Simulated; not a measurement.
# Simulated STM of Ni monolayer on Al(100), started antiferromagnetic, part 2 of 2

What would an STM show on Ni monolayer on Al(100), started antiferromagnetic at several biases?

Plane-wave DFT, PBE, built-in PAW (the session's first sound run).

So far, work function, upper face (eV): step 2 (relaxation) 4.27; step 3 (band densities for the images) 4.24.

**5. Varying the input: efield.amplitude = -0.3**

Another changed input: it repeats the earlier run that gave the images with efield.amplitude to -0.3; its output block differs too.

File input.yaml:

```yaml
crystal:
  lattice:
    - [4.05, 0.0, 0.0]
    - [0.0, 4.05, 0.0]
    - [0.0, 0.0, 25.1]
  atoms:
    - { symbol: Al, position: [0.0, 0.0, 0.3386454183] }
    - { symbol: Al, position: [0.5, 0.5, 0.3386454183] }
    - { symbol: Al, position: [0.0, 0.5, 0.4193227092] }
    - { symbol: Al, position: [0.5, 0.0, 0.4193227092] }
    - { symbol: Al, position: [0.0, 0.0, 0.5023259176] }
    - { symbol: Al, position: [0.5, 0.5, 0.502325929] }
    - { symbol: Al, position: [0.0, 0.5, 0.5855510647] }
    - { symbol: Al, position: [0.5, 0.0, 0.5855510647] }
    - { symbol: Ni, position: [0.0, 0.0, 0.6367316973], spin: 3.0 }
    - { symbol: Ni, position: [0.5, 0.5, 0.6367316315], spin: -3.0 }
magnetization:
  spin_polarized: true
kpoints:
  mp_grid: { grid: [16, 16, 1] }
hamiltonian:
  xc: pbe
scf:
  occupations: { method: fermi_dirac, width: 0.05 }
  convergence: { dr2_threshold: 1.0e-09 }
  n_extra_bands: 22
efield:
  axis: 3
  dipole_correction: true
  ramp_position: 0.97
  ramp_width: 0.06
  amplitude: -0.3
output:
  band_densities: [{ e_range: [-1.0, 0] }, { e_range: [0, 1.0] }]
  write_potential: true
  write_density: true
  volumetric_format: npy
```

Run with:

```
$ dft run input.yaml --threads 2 --pin off --max-ram 3072MiB --backend cpu --events-out ev --progress --plain --runs-dir out
```

Wall time 17 min (2 threads of Arm Neoverse N1, shared host); peak memory 2.1 GiB; 34 min of CPU time.

Numbers from this step:

* energy at zero smearing: -15977.9122 eV
* dipole along the normal: -0.2902 e·Å
* decay constant at -1 V: 1.036 Å⁻¹
* decay constant at +1 V: 0.8566 Å⁻¹

Tip height over the top atom over a1 and a2. Constant current at the density 6.781e-04 e/Å^3, sample bias -1 V.

Ten even steps from '_' (2.32 Å) to '@' (2.63 Å), each cell a mean:
```
@@@@@@@@%%####**++==--::..__________..::--==++**####%%@@@@@@
@@@@@@%%%%##****++==--::......__......::--==++****##%%%%@@@@
%%%%%%%%####**++++==----::::::..::::::----==++++**####%%%%%%
########******++++====------------------====++++******######
**********++++++++++======================++++++++++********
++++++++++++++++++++++++++**********++++++++++++++++++++++++
--------======++++++****##############****++++++======------
::::::::----==++++****####%%%%%%%%%%####****++++==----::::::
......::::--==++++**##%%%%%%@@@@@@%%%%%%##**++++==--::::....
______..::--==++**####%%@@@@@@@@@@@@@@%%####**++==--::..____
______..::--==++**####%%@@@@@@@@@@@@@@%%####**++==--::..____
______..::--==++**####%%@@@@@@@@@@@@@@%%####**++==--::..____
__......::--==++****##%%%%@@@@@@@@@@%%%%##****++==--::......
..::::::----==++++**####%%%%%%%%%%%%%%####**++++==----::::::
----------====++++******##############******++++====--------
============++++++++++******************++++++++++==========
******++++++++++++++++++++++++++++++++++++++++++++++++++****
########****++++++======--------------======++++++****######
%%%%%%####****++++==----::::::::::::::----==++++****####%%%%
@@@@%%%%%%##**++++==--::::..........::::--==++++**##%%%%%%@@
@@@@@@@@%%####**++==--::..__________..::--==++**####%%@@@@@@
@@@@@@@@%%####**++==--::..__________..::--==++**####%%@@@@@@
```
Columns: a1 from 0 to 0.967; rows upwards: a2 from 0 to 0.967.

Tip height over the top atom over a1 and a2. Constant current at the density 6.781e-04 e/Å^3, sample bias -1 V, tip polarisation 0.4 along the up spin.

Ten even steps from '0' (2.32 Å) to '9' (2.63 Å), each cell a mean:
```
999987765432100000123456778999
999887665432111011123456678899
888877655433222122233455677888
777766655443333333334455666777
666665555544444444444555556666
555555555555566666555555555555
333344455566777777766555444333
222233455667788888776655433222
111223455678889998887655432211
000123456778999999987765432100
000123456778999999987765432100
000123456778999999987765432100
011123456678899999887665432111
122233455677888888877655433222
333334455666777777766655443333
444444555556666666665555544444
666555555555555555555555555566
777766555444333333344455566777
888776655433222222233455667788
998887655432211111223455678889
999987765432100000123456778999
999987765432100000123456778999
```
Columns: a1 from 0 to 0.967; rows upwards: a2 from 0 to 0.967.

Tip height over the top atom over a1 and a2. Constant current at the density 2.428e-03 e/Å^3, sample bias +1 V.

Ten even steps from '0' (2.41 Å) to '9' (2.58 Å), each cell a mean:
```
999987654321100000112345678999
999887654332110001123345678899
888776654432221112223445667788
777766554443333333334445566777
666655555444444444444455555666
444444455555555555555555444444
333334445566677777666554443333
222233445667788888776654433222
111123345677889998877654332111
000122345678899999887654322100
000112345678999999987654321100
000112345678999999987654321100
001123345678899999887654332110
112223445667788888776654432221
333334445566777777766554443333
444444455555666666655555444444
555555555544444444444555555555
777666554443333333334445566677
888776654433222222233445667788
998877654332111111123345677889
999887654322100000122345678899
999987654321100000112345678999
```
Columns: a1 from 0 to 0.967; rows upwards: a2 from 0 to 0.967.

Tip height over the top atom over a1 and a2. Constant current at the density 2.428e-03 e/Å^3, sample bias +1 V, tip polarisation 0.4 along the up spin.

Ten even steps from '_' (2.41 Å) to '@' (2.58 Å), each cell a mean:
```
@@@@@@@@%%##**++==--::....__________....::--==++**##%%@@@@@@
@@@@@@%%%%##**++==----::....______....::----==++**##%%%%@@@@
%%%%%%####****++====--::::::......::::::--====++****####%%%%
########****++++======------------------======++++****######
********++++++++++==========================++++++++++******
==============++++++++++++++++++++++++++++++++++============
----------======++++******##########******++++======--------
::::::::----====++****####%%%%%%%%%%####****++====----::::::
........::----==++**####%%%%@@@@@@%%%%####**++==----::......
______..::::--==++**##%%%%@@@@@@@@@@%%%%##**++==--::::..____
______....::--==++**##%%@@@@@@@@@@@@@@%%##**++==--::....____
______....::--==++**##%%@@@@@@@@@@@@@@%%##**++==--::....____
____....::----==++**##%%%%@@@@@@@@@@%%%%##**++==----::....__
....::::::--====++****####%%%%%%%%%%####****++====--::::::..
----------======++++****##############****++++======--------
==============++++++++++**************++++++++++============
++++++++++++++++++++======================++++++++++++++++++
######******++++======------------------======++++******####
%%%%%%####****++====----::::::::::::::----====++****####%%%%
@@@@%%%%####**++==----::..............::----==++**####%%%%@@
@@@@@@%%%%##**++==--::::..__________..::::--==++**##%%%%@@@@
@@@@@@@@%%##**++==--::....__________....::--==++**##%%@@@@@@
```
Columns: a1 from 0 to 0.967; rows upwards: a2 from 0 to 0.967.

| quantity | this run | earlier run | difference |
| --- | --- | --- | --- |
| dipole along the normal (e·Å) | -0.2902 | 0.001837 | -0.29 |
| decay constant at -1 V (Å⁻¹) | 1.036 | 1.256 | -0.22 |
| corrugation at -1 V, setpoint from 2.5 Å (Å) | 0.3086 | 0.3223 | -0.014 |
| corrugation at -1 V, setpoint from 2.5 Å, polarised tip (Å) | 0.3086 | 0.3223 | -0.014 |
| decay constant at +1 V (Å⁻¹) | 0.8566 | 0.9896 | -0.13 |
| corrugation at +1 V, setpoint from 2.5 Å (Å) | 0.1742 | 0.1676 | 0.0066 |

The applied field differs between the two, so the dipoles differ in any case.

Besides the dipole, what moves beyond 0.01 in its unit (for the dipole 0.5 % and 5e-5 e·Å, for corrugations under 0.1 Å a tenth of their size): decay constant at -1 V (-0.219 Å⁻¹), decay constant at +1 V (-0.133 Å⁻¹), corrugation at -1 V, setpoint from 2.5 Å, polarised tip (-0.0137 Å) and corrugation at -1 V, setpoint from 2.5 Å (-0.0137 Å).

**6. Results**

| Item | Value |
| --- | --- |
| work function | 4.24 eV |
| filled states, sample bias -0.3 V, setpoint the mean density at 2.5 Å | corrugation 0.29 Å, highest over Ni |
| filled states, sample bias -0.3 V, setpoint the mean density at 4 Å | corrugation 0.072 Å, highest over Ni |
| filled states, sample bias -1 V, setpoint the mean density at 2.5 Å | corrugation 0.32 Å, highest over Ni |
| filled states, sample bias -1 V, setpoint the mean density at 4 Å | corrugation 0.085 Å, highest over Ni |
| filled states, sample bias -2 V, setpoint the mean density at 2.5 Å | corrugation 0.19 Å, highest over Ni |
| filled states, sample bias -2 V, setpoint the mean density at 4 Å | corrugation 0.037 Å, highest over Ni |
| empty states, sample bias +0.3 V, setpoint the mean density at 2.5 Å | corrugation 0.17 Å, highest over Ni |
| empty states, sample bias +0.3 V, setpoint the mean density at 4 Å | corrugation 0.024 Å, highest over Ni |
| empty states, sample bias +1 V, setpoint the mean density at 2.5 Å | corrugation 0.17 Å, highest over Ni |
| empty states, sample bias +1 V, setpoint the mean density at 4 Å | corrugation 0.025 Å, highest over Ni |
| empty states, sample bias +2 V, setpoint the mean density at 2.5 Å | corrugation 0.21 Å, highest over Ni |
| empty states, sample bias +2 V, setpoint the mean density at 4 Å | corrugation 0.040 Å, highest over Ni |

In words: The bright spots lie over Ni in the filled states and over Ni in the empty states, with corrugations from 0.024 to 0.32 Å. Between 3 and 5 Å the density falls as exp(−2κz) with κ from 0.99 to 1.27 Å⁻¹, so the current drops by a factor of 7.2 to 13 per ångström. The Tersoff-Hamann model takes an s-wave tip and leaves out forces between tip and sample. Images nearer than 3 Å are at the edge of what it can describe. The in-plane cell was held at the value typed in, not relaxed. The magnetic order is the one reached from the typed start; other orders were not compared.

[Logs are printed without paths, hosts, clocks, repeated set-up lines and the standing remarks that a program may print on its own settings, such as how far it seeks lower states.]

[Hosts, paths, dates, database ids (printed as entryN), source tags and the programs' standing remarks are cut or masked in the printed files.]
